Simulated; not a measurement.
# Phonon-limited resistivity of Al2Cu (I4/mcm)

Aim: how strongly do electrons couple to phonons in Al2Cu (I4/mcm), and what resistivity does that give?

Main program and level: unnamed code; DFT PBE, scalar-relativistic, plane waves, PAW; PAW set soft_1.

### Step 1. The structure

Symmetry: I4/mcm, No. 140, tetragonal system. Conventional cell: a = 6.067 Å, b = 6.067 Å, c = 4.877 Å, α = 90.00°, β = 90.00°, γ = 90.00°. Nearest to Al lie 4 Cu at 2.59 Å and 1 Al at 2.71 Å. Nearest to Cu lie 2 Cu at 2.44 Å and 8 Al at 2.59 Å. Farther neighbours are not listed.

### Step 2. Relaxing cell and atoms

Lattice constant and positions set the bands and the force constants, so the cell is relaxed first.

File input.yaml:

```yaml
crystal:
  lattice:
    - [-3.0335, 3.0335, 2.4385]
    - [3.0335, -3.0335, 2.4385]
    - [3.0335, 3.0335, -2.4385]
  atoms:
    - { symbol: Al, position: [0.6581, 0.1581, 0.8162] }
    - { symbol: Al, position: [0.1581, 0.3419, 0.5] }
    - { symbol: Al, position: [0.3419, 0.8419, 0.1838] }
    - { symbol: Al, position: [0.8419, 0.6581, 0.5] }
    - { symbol: Cu, position: [0.25, 0.25, 0.0] }
    - { symbol: Cu, position: [0.75, 0.75, 0.0] }
kpoints:
  mp_grid: { grid: [6, 6, 6] }
hamiltonian:
  xc: pbe
  pseudopotentials: { kind: paw, paw: { folder: soft_1 } }
scf:
  occupations: { method: gaussian, width: 0.1 }
output:
  forces: true
  stress: true
  eigenvalues: true
relax:
  adjacent_minimum: "off"
  f_tol: 0.005
  max_steps: 80
  cell: { stress_tol: 0.05 }
```

Command:

```sh
> dft run input.yaml --threads 16 --pin off --max-ram 92160MiB --backend cuda --events-out ev --progress --plain --runs-dir out --max-vram 78GiB
```

Numbers of over 12 decimals in the logs are rounded to 6 here.

The log of the run:

```text
Engine: dft, aarch64-unknown-linux-gnu
Pseudopotentials: kind: paw
Pseudopotential: Al, paw, valence charge 3, recommended cutoff 420 eV (normal), soft_1/Al.paw
Pseudopotential: Cu, paw, valence charge 19, recommended cutoff 420 eV (normal), soft_1/Cu.paw
Functional definition: PBE
  parameter kappa = 0.804
  parameter beta = 0.066725
  exchange = pbe_x(kappa = kappa, mu = beta*pi^2/3)
  correlation = pbe_c(beta = beta)
[...]
Crystal: 6 atoms, lattice volume = 89.758 Å³
Basis set: ecut = 420 eV, 1729 PW (Γ), exchange–correlation on 72×72×72 points (8 copies of the dense FFT grid, shifted against one another)
Bands: 31, of which v1, the nominal top of the filled ones, is band 25 counted from 1 (24 counted from 0)
Symmetry: 16 space group operations
Space group: I4/mcm (ITA 140), of the structure as read, at distance tolerance 4.5e-5 Å
k-points: 30 of 216
Non-local potential: Al, projectors of the file, l = 0: 2, l = 1: 2, l = 2: 1
Non-local potential: Cu, projectors of the file, l = 0: 3, l = 1: 2, l = 2: 3, l = 3: 1
PAW form: soft (Blöchl's): semilocal exchange-correlation on the pseudo side does not see the compensation charge
PAW one-centre angular grid: Al, 110 points (default); XC on 64 Gauss nodes
PAW one-centre angular grid: Cu, 590 points (default); XC on 64 Gauss nodes
Initial density: superposition of atomic densities (chi_scale 0.1, normalization cell, long waves kept (reshape's long-wave potential 0.00 eV rms))
Initial wavefunctions: pseudopotential atomic-orbital guess
[...]
Functional: x = pbe(κ = 0.804, μ = 0.219515), c = pbe(β = 0.066725)
SCF iter   1: F=—  HF=-15408.702019 eV  |F-HF|=—  |Δ(HF+E_count)|=         —  Δρ=3.53e-1  dr2=8.41e1  ethr=3.10e-3  ⟨swp⟩=8.3  Hψ=4636  notcnv=0
preconditioner: auto → Kerker (q_TF=auto, 2.475 Å⁻¹)  [metal: Δε(μ)=0.054 eV  Ē_g=5.894 eV  σ=0.100 eV  W_gap=0.30  n_scr=16 (ndim 8)  ℏωp=22.9 eV  f_vac=0.000  D(μ)=2.48/eV (n_scr^D=16)]
SCF iter   2: F=—  HF=-15402.861758 eV  |F-HF|=—  |Δ(HF+E_count)|=    5.84e0  Δρ=1.14e-1  dr2=1.13e1  ethr=3.10e-3  ⟨swp⟩=2.3  Hψ=2119  notcnv=0
[...]
SCF iter   9: F=-15401.409657 eV  HF=-15401.409657 eV  |F-HF|=6.05e-9  |Δ(HF+E_count)|=   7.62e-8  Δρ=2.44e-6  dr2=4.63e-9  ethr=2.00e-10  ⟨swp⟩=5.4  Hψ=4758  notcnv=0
SCF 1 converged in 9 iterations: F = -15401.409657 eV  dr2 = 4.63e-9
  greatest PAW one-centre occupation: 0.999 electrons in one spin orbital (limit 2), on the Cu atom at site 5 (counted from 0), in its partial waves of l = 0
relax step   1: F+E_penalty+E_count = -15401.40965686 eV  Δ(F+E_penalty+E_count) = +0.000e0 eV  max|allowed force component| = 1.481e-2 eV/Å  Δτ_max = 0.0000 Å  P = -0.371 GPa  Ω = 89.758 Å³  (9 SCF iters, dr2 threshold 1.00e-7 eV, accepted)
[...]
Crystal: 6 atoms, lattice volume = 89.433 Å³
Basis set: ecut = 420 eV, 1721 PW (Γ), exchange–correlation on 72×72×72 points (8 copies of the dense FFT grid, shifted against one another)
[...]
iter 1 solved again at ethr=3.64e-6 eV; its pass at ethr=3.10e-3 eV (dr2=1.82e-3 eV) is discarded
SCF iter   1: F=—  HF=-15401.417414 eV  |F-HF|=—  |Δ(HF+E_count)|=         —  Δρ=1.61e-3  dr2=1.83e-3  ethr=3.64e-6  ⟨swp⟩=1.0  Hψ=4781  notcnv=0
preconditioner: auto → none  [insulator: Δε(μ)=0.103 eV  Ē_g=7.113 eV  σ=0.100 eV  W_gap=0.52  n_scr=16 (ndim 8)  ℏωp=22.9 eV  f_vac=0.000  D(μ)=2.31/eV (n_scr^D=16)  ε∞_Penn≈11.4]
SCF iter   2: F=—  HF=-15401.417289 eV  |F-HF|=—  |Δ(HF+E_count)|=   1.25e-4  Δρ=3.92e-4  dr2=6.16e-5  ethr=3.64e-6  ⟨swp⟩=2.0  Hψ=1236  notcnv=0
[...]
SCF iter   6: F=-15401.417393 eV  HF=-15401.417393 eV  |F-HF|=1.91e-9  |Δ(HF+E_count)|=   2.51e-8  Δρ=2.19e-6  dr2=3.40e-9  ethr=3.70e-10  ⟨swp⟩=2.1  Hψ=3396  notcnv=0
SCF 2 converged in 6 iterations: F = -15401.417393 eV  dr2 = 3.40e-9
relax step   2: F+E_penalty+E_count = -15401.41739312 eV  Δ(F+E_penalty+E_count) = -7.736e-3 eV  max|allowed force component| = 2.571e-2 eV/Å  Δτ_max = 0.0023 Å  P = -0.021 GPa  Ω = 89.433 Å³  energy of the carried Pulay correction = +1.008e-4 eV  (6 SCF iters, dr2 threshold 6.00e-7 eV, accepted)
[...]
Crystal: 6 atoms, lattice volume = 89.423 Å³
[...]
iter 1 solved again at ethr=1.69e-7 eV; its pass at ethr=3.10e-3 eV (dr2=8.43e-5 eV) is discarded
[...]
SCF iter   6: F=-15401.418086 eV  HF=-15401.418086 eV  |F-HF|=1.27e-11  |Δ(HF+E_count)|=  2.80e-10  Δρ=2.20e-7  dr2=1.62e-11  ethr=2.60e-12  ⟨swp⟩=1.2  Hψ=3063  notcnv=0
SCF 3 converged in 6 iterations: F = -15401.418086 eV  dr2 = 1.62e-11
relax step   3: F+E_penalty+E_count = -15401.41808588 eV  Δ(F+E_penalty+E_count) = -6.928e-4 eV  max|allowed force component| = 5.492e-3 eV/Å  Δτ_max = 0.0048 Å  P = +0.008 GPa  Ω = 89.423 Å³  energy of the carried Pulay correction = +1.040e-4 eV  (6 SCF iters, dr2 threshold 1.62e-7 eV, accepted)
[...]
relax step   4: F+E_penalty+E_count = -15401.41810468 eV  Δ(F+E_penalty+E_count) = -1.880e-5 eV  max|allowed force component| = 1.955e-4 eV/Å  Δτ_max = 0.0012 Å  P = +0.001 GPa  Ω = 89.434 Å³  energy of the carried Pulay correction = +1.006e-4 eV  (6 SCF iters, dr2 threshold 1.88e-9 eV, accepted)
[...]
iter 1 solved again at ethr=2.33e-7 eV; its pass at ethr=3.10e-3 eV (dr2=1.16e-4 eV) is discarded
SCF iter   1: F=—  HF=-15401.417574 eV  |F-HF|=—  |Δ(HF+E_count)|=         —  Δρ=3.28e-4  dr2=2.01e-6  ethr=2.33e-7  ⟨swp⟩=2.9  Hψ=6461  notcnv=0
[...]
SCF iter   2: F=—  HF=-15401.417981 eV  |F-HF|=—  |Δ(HF+E_count)|=   4.07e-4  Δρ=1.64e-4  dr2=5.07e-7  ethr=4.02e-9  ⟨swp⟩=1.3  Hψ=970  notcnv=0
SCF iter   3: F=—  HF=-15401.418037 eV  |F-HF|=—  |Δ(HF+E_count)|=   5.61e-5  Δρ=8.18e-6  dr2=3.22e-8  ethr=1.01e-9  ⟨swp⟩=1.2  Hψ=955  notcnv=0
SCF iter   4: F=—  HF=-15401.418037 eV  |F-HF|=—  |Δ(HF+E_count)|=   5.06e-9  Δρ=4.47e-7  dr2=8.47e-11  ethr=6.43e-11  ⟨swp⟩=2.0  Hψ=1289  notcnv=0
[...]
iter 8 did not close the SCF: its close was put off for the readings that it lacked (scf_convergence_deferred on its scf_iter line)
SCF iter   8: F=-15401.418037 eV  HF=-15401.418037 eV  |F-HF|=3.64e-12  |Δ(HF+E_count)|=  5.46e-12  Δρ=8.99e-10  dr2=3.81e-16  ethr=1.00e-12  ⟨swp⟩=1.0  Hψ=930  notcnv=0
SCF iter   9: F=-15401.418037 eV  HF=-15401.418037 eV  |F-HF|=1.82e-12  |Δ(HF+E_count)|=    0.00e0  Δρ=1.58e-10  dr2=1.97e-17  ethr=1.00e-12  ⟨swp⟩=1.1  Hψ=2617  notcnv=0
SCF 5 converged in 9 iterations: F = -15401.418037 eV  dr2 = 1.97e-17
relax step   5: F+E_penalty+E_count = -15401.41803684 eV  Δ(F+E_penalty+E_count) = +6.784e-5 eV  max|allowed force component| = 2.113e-4 eV/Å  Δτ_max = 0.0000 Å  P = -0.001 GPa  Ω = 89.434 Å³  stress off target by 5.34e-3 GPa  SCF on the basis re-selected at this cell (its energy is not comparable with the rows above)  (9 SCF iters)
basis re-selected at this cell: Δ(F+E_penalty+E_count) = +6.784e-5 eV, ΔP = -0.001 GPa vs the last step (what re-selecting the basis moved, of the pressure what is left beyond the Pulay correction that the steps carried, after the strain that the cell walked since its last selection, with what the two solves' SCF thresholds leave and, on support functions, any second-order correction that the steps lacked; it is no m [...]
SCF converged after 9 iterations
Free energy (F): -15401.418037 eV
Harris-Foulkes:  -15401.418037 eV  (|F-HF|=1.82e-12)
Internal energy: -15401.407155 eV  (E = F + TS)
E sigma→0 (E₀):  -15401.412596 eV
Entropy (-TS):   -0.010882 eV (-1.814 meV/atom)
Fermi energy:    10.071310 eV
--- Per-component energies (eV) ---
  E_band       = -937.258240
  E_kinetic    = 615.924622
  E_local      = -13310.044178  (includes V_loc(G=0)·N_el)
  E_nonlocal   = 1805.780247
  E_hartree    = 5864.807310
  E_xc         = -290.859952
  E_vxc        = -297.735678  (∫ρ·V_xc dr)
  E_paw        = -5498.599375  (= ΣΔE_a)
  E_vpaw       = -1480.799882  (= ΣTr[D̂ρ^β])
  E_aug_tail   = 0.002010  (compensation charges beyond the density's cutoff)
  E_ewald      = -4588.417839
  E_smearing   = -0.010882  (= −TS)
  E_closure    = 0.000000  (closes the sum)
  Σ components = -15401.418037   (vs F -15401.418037, Δ=0.00e0)
--- Forces (eV/Å), atoms counted from 1 ---
  atom   1  Al     0.00021127     0.00021127     0.00000000
  atom   2  Al    -0.00021127     0.00021127     0.00000000
  atom   3  Al    -0.00021127    -0.00021127     0.00000000
  atom   4  Al     0.00021127    -0.00021127     0.00000000
  atom   5  Cu    -0.00000000     0.00000000     0.00000000
  atom   6  Cu    -0.00000000     0.00000000     0.00000000
  max |Σ_I F_I| component: 3.47e-18 eV/Å
--- Stress (GPa, compression-positive) ---
       -0.003943      -0.000000      -0.000000
       -0.000000      -0.003943       0.000000
        0.000000       0.000000       0.005342
  P = ⅓ Tr σ = -0.0008 GPa (-0.008 kbar)
--- Band table (eV; the first three rows and the last of 30) ---
  k-point 0: bands = [... 21 lower, 8.3631, 8.7594, 8.9871, 8.9871, 9.4099, 9.8637, 10.3270, 11.5881, ... 2 higher]
  k-point 1: bands = [... 21 lower, 8.2940, 8.3603, 8.9330, 9.1973, 9.4161, 11.0374, 11.3263, 12.2120, ... 2 higher]
  k-point 2: bands = [... 21 lower, 7.6758, 8.3632, 8.9953, 9.2684, 9.4276, 11.9476, 12.0037, 13.1240, ... 2 higher]
  k-point 29: bands = [... 21 lower, 7.0247, 7.0247, 8.4025, 12.7195, 13.1570, 13.1570, 13.5794, 14.1725, ... 2 higher]
--- Relaxed structure (4 steps of the walk, 4 accepted, 1 SCFs on fresh bases) ---
  F+E_penalty+E_count = -15401.41803684 eV   max|allowed force component| = 2.113e-4 eV/Å   (the final SCF, on the basis selected at the relaxed cell)
  cell:  # Å, volume = 89.4340 Å³
    - [-3.013309, 3.013309, 2.462380]
    - [3.013309, -3.013309, 2.462380]
    - [3.013309, 3.013309, -2.462380]
  atoms:
    - { symbol: Al, position: [0.659056, 0.159056, 0.818111] }
    - { symbol: Al, position: [0.159056, 0.340944, 0.5] }
    - { symbol: Al, position: [0.340944, 0.840944, 0.181889] }
    - { symbol: Al, position: [0.840944, 0.659056, 0.5] }
    - { symbol: Cu, position: [0.25, 0.25, 0] }
    - { symbol: Cu, position: [0.75, 0.75, 0] }
```

Elapsed: 4.6 s, on 1 × NVIDIA GB200 with 16 threads of Arm Neoverse V2, shared host; peak memory 1.1 GiB; 6.8 s of CPU time.

Step by step:

```csv
step,energy less that of the first step (eV),largest force component (eV/Å),pressure (GPa),volume (Å³)
1,0.0000,0.0148,-0.37,89.76
2,-0.0077,0.0257,-0.02,89.43
3,-0.0084,0.0055,0.01,89.42
4,-0.0084,0.0002,0.00,89.43
5*,-0.0084,0.0002,0.00,89.43
```

Relaxation steps marked * repeat the geometry before them on a plane-wave basis chosen anew for their cell, so energy and pressure can jump there.

The run keeps the 16 symmetry operations that it works with, so distortions that break them were not tested.

```csv
"conventional cell, symmetrised",before,after,change
a (Å),6.067,6.027,-0.7 %
b (Å),6.067,6.027,-0.7 %
c (Å),4.877,4.925,+1.0 %
volume (Å³/atom),14.96,14.91,-0.4 %
```

Final coordinates:

```xyz
6
Lattice="-3.0133 3.0133 2.4624 3.0133 -3.0133 2.4624 3.0133 3.0133 -2.4624" Properties=species:S:1:pos:R:3 pbc="T T T"
Al    0.9586    3.9719    0.0000
Al    2.0547    0.9586    0.0000
Al    2.0547   -0.9586    2.4624
Al    0.9586    2.0547    2.4624
Cu    0.0000    0.0000    1.2312
Cu    0.0000    0.0000    3.6936
```

Numbers from this step:

| Property | Result |
| --- | --- |
| pressure | -8.48e-4 GPa |
| volume per atom | 14.91 Å³/atom |
| metallic on mesh | yes |
| gap on the k-mesh | 0 eV |

The largest force is now 2.1e-4 eV/Å and the largest stress component 0.0053 GPa.

### Step 3. Tight relaxation

Residual forces and stress shift phonon frequencies, so the cell is relaxed again, with tight thresholds and the mesh and smearing of this input.

File input.yaml:

```yaml
crystal:
  lattice:
    - [-3.0133091057, 3.0133091057, 2.4623799347]
    - [3.0133091057, -3.0133091057, 2.4623799347]
    - [3.0133091057, 3.0133091057, -2.4623799347]
  atoms:
    - { symbol: Al, position: [0.6590556641, 0.1590556641, 0.8181113281] }
    - { symbol: Al, position: [0.1590556641, 0.3409443359, 0.5] }
    - { symbol: Al, position: [0.3409443359, 0.8409443359, 0.1818886719] }
    - { symbol: Al, position: [0.8409443359, 0.6590556641, 0.5] }
    - { symbol: Cu, position: [0.25, 0.25, 0.0] }
    - { symbol: Cu, position: [0.75, 0.75, 0.0] }
kpoints:
  mp_grid: { grid: [8, 8, 8] }
hamiltonian:
  xc: pbe
  pseudopotentials: { kind: paw, paw: { folder: soft_1 } }
scf:
  occupations: { method: methfessel_paxton, width: 0.2 }
output:
  forces: true
  stress: true
  eigenvalues: true
relax:
  adjacent_minimum: "off"
  f_tol: 0.001
  max_steps: 60
  cell: { stress_tol: 0.01 }
```

The log of the run:

```text
[the first part of the log is left out]
  E_closure    = -0.000000  (closes the sum)
  Σ components = -15401.336967   (vs F -15401.336967, Δ=0.00e0)
--- Forces (eV/Å), atoms counted from 1 ---
  atom   1  Al     0.00001016     0.00001016     0.00000000
  atom   2  Al    -0.00001016     0.00001016     0.00000000
  atom   3  Al    -0.00001016    -0.00001016     0.00000000
  atom   4  Al     0.00001016    -0.00001016     0.00000000
  atom   5  Cu     0.00000000    -0.00000000     0.00000000
[...]
--- Relaxed structure (6 steps of the walk, 5 accepted, 1 SCFs on fresh bases) ---
[...]
cell:  # Å, volume = 89.4091 Å³
    - [-3.041448, 3.041448, 2.416357]
    - [3.041448, -3.041448, 2.416357]
    - [3.041448, 3.041448, -2.416357]
  atoms:
    - { symbol: Al, position: [0.657572, 0.157572, 0.815145] }
    - { symbol: Al, position: [0.157572, 0.342428, 0.5] }
    - { symbol: Al, position: [0.342428, 0.842428, 0.184855] }
    - { symbol: Al, position: [0.842428, 0.657572, 0.5] }
    - { symbol: Cu, position: [0.25, 0.25, 0] }
    - { symbol: Cu, position: [0.750000, 0.750000, 0] }
[key lines of the parts left out:]
P = ⅓ Tr σ = 0.0028 GPa (0.028 kbar)
```

Wall time 5.7 s (1 × NVIDIA GB200 with 16 threads); peak memory 1.1 GiB; 13 s of CPU time.

The steps of the relaxation:

```csv
step,energy less that of the first step (eV),largest force component (eV/Å),pressure (GPa),volume (Å³)
1,0.0000,0.0035,0.09,89.43
2,-0.0147,0.0379,-0.13,89.56
3,-0.0104,0.0101,0.42,89.09
4,-0.0202,0.0083,-0.05,89.46
5,-0.0204,0.0001,0.01,89.41
6,-0.0204,0.0000,0.00,89.41
7,-0.0205,0.0000,0.00,89.41
```

The log counts 1 steps on a newly chosen plane-wave basis, not all of them marked here; energy and pressure can jump at such steps. Relaxation step 3 was tried and not accepted.

```csv
"conventional cell, symmetrised",before,after,change
a (Å),6.027,6.083,+0.9 %
b (Å),6.027,6.083,+0.9 %
c (Å),4.925,4.833,-1.9 %
volume (Å³/atom),14.91,14.90,-0.0 %
```

The atoms that moved most (Å, as changes of fractional coordinates times the final cell):

```csv
atom,dx,dy,dz,length
Al1,-0.009,-0.009,0.000,0.013
Al3,0.009,0.009,0.000,0.013
Al2,0.009,-0.009,0.000,0.013
Al4,-0.009,0.009,0.000,0.013
```

Final coordinates:

```cif
data_structure
_symmetry_space_group_name_H-M 'P 1'
_symmetry_Int_Tables_number 1
_cell_length_a 4.9335
_cell_length_b 4.9335
_cell_length_c 4.9335
_cell_angle_alpha 103.880
_cell_angle_beta 103.880
_cell_angle_gamma 121.347
_cell_volume 89.41
loop_
_atom_site_label
_atom_site_type_symbol
_atom_site_fract_x
_atom_site_fract_y
_atom_site_fract_z
_atom_site_occupancy
Al1 Al 0.65757 0.15757 0.81514 1
Al2 Al 0.15757 0.34243 0.50000 1
Al3 Al 0.34243 0.84243 0.18486 1
Al4 Al 0.84243 0.65757 0.50000 1
Cu5 Cu 0.25000 0.25000 0.00000 1
Cu6 Cu 0.75000 0.75000 0.00000 1
```

Numbers from this step:

```yaml
pressure: 0.002817 GPa
volume_per_atom: 14.90 Å³/atom
```

The largest force is now 1.0e-5 eV/Å and the largest stress component 0.0053 GPa, small enough for phonons.

[end of part 1 of 2]

[Logs are printed without paths, hosts, clocks, repeated set-up lines and the standing remarks that a program may print on its own settings, such as how far it seeks lower states.]

[Hosts, paths, dates, database ids (printed as entryN), source tags and the programs' standing remarks are cut or masked in the printed files.]
